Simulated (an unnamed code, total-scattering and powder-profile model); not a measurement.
## Ca3VP: G(r) from the structure

Space group Pm-3m (no. 221), a = 5.4180 Å.

| site | atom | x | y | z |
| --- | --- | --- | --- | --- |
| 1a | V | 0 | 0 | 0 |
| 3c | Ca | 1/2 | 1/2 | 0 |
| 1b | P | 1/2 | 1/2 | 1/2 |

A made-up structure: cell and coordinates come from a PBEsol relaxation of a made-up starting structure.

G(r) = 4πr[ρ(r) − ρ₀] is calculated in real space: each pair gives a Gaussian of variance (Ui + Uj)(1 − δ₂/r² + Qbroad²r²) and weight bi bj/⟨b⟩², damped by exp(−(Qdamp r)²/2) and cut at Qmax. Settings: neutron weights, Uiso V 0.0049, Ca 0.0046, P 0.0056 Å², Qmax 35 Å⁻¹, Qdamp 0.017 Å⁻¹, Qbroad 0.017 Å⁻¹, δ₂ 0 Å², r up to 8.0 Å.

Predict G(r) up to 8 Å.

| maximum (Å) | G (Å⁻²) | heaviest pairs near it |
| --- | --- | --- |
| 2.71 | 4.9 | Ca–P 2.709 Å, 2 per Ca on average |
| 3.83 | 5.9 | Ca–Ca 3.831 Å, 8 per Ca on average |

Weights bi bj/⟨b⟩² an atom pair: V–V 0.01, V–Ca -0.13, V–P -0.14, Ca–Ca 1.55, Ca–P 1.70, P–P 1.85.

Pairs of V with the other elements have negative weight and lower G where they fall.

Maxima of clear prominence from the shortest distance on, r in Å (G in Å⁻²): 2.71 (4.9), 3.83 (5.9), 5.42 (3.7), 6.06 (8.1), 6.64 (5.9), 7.66 (5.1).

```text
 0.90  -0.35   1.00  -0.40   1.10  -0.43   1.20  -0.47
 1.30  -0.51   1.40  -0.55   1.50  -0.59   1.60  -0.63
 1.70  -0.67   1.80  -0.71   1.90  -0.75   2.00  -0.79
 2.10  -0.83   2.20  -0.87   2.30  -0.90   2.40  -0.89
 2.50  -0.29   2.60   2.29   2.70   4.84   2.80   2.85
 2.90  -0.15   3.00  -1.09   3.10  -1.22   3.20  -1.26
 3.30  -1.30   3.40  -1.34   3.50  -1.36   3.60  -1.01
 3.70   1.46   3.80   5.54   3.90   4.20   4.00  -0.01
 4.10  -1.47   4.20  -1.65   4.30  -1.70   4.40  -1.74
 4.50  -1.84   4.60  -2.05   4.70  -2.22   4.80  -2.10
 4.90  -1.98   5.00  -1.97   5.10  -1.97   5.20  -1.53
 5.30   0.76   5.40   3.58   5.50   1.95   5.60  -1.14
 5.70  -2.12   5.80  -1.85   5.90   0.83   6.00   6.60
 6.10   7.23   6.20   1.49   6.30  -1.85   6.40  -2.05
 6.50   0.60   6.60   5.34   6.70   4.18   6.80  -0.69
 6.90  -2.50   7.00  -2.74   7.10  -2.79   7.20  -2.82
 7.30  -2.85   7.40  -2.64   7.50  -0.80   7.60   3.71
 7.70   4.55   7.80   0.10   7.90  -1.80   8.00   1.36
```
(pairs of r in Å and G in Å⁻²)

Measured cost: 7.6 s on 4 threads of Arm Neoverse V2, shared host (unnamed code, cell relaxation, PBEsol, spin-polarised, Ca3VP, 5 atoms, k-mesh 5×5×5, cutoff 420 eV).

[Logs are printed without paths, hosts, clocks, repeated set-up lines and the standing remarks that a program may print on its own settings, such as how far it seeks lower states.]

[A formula made up here can match a known compound.]
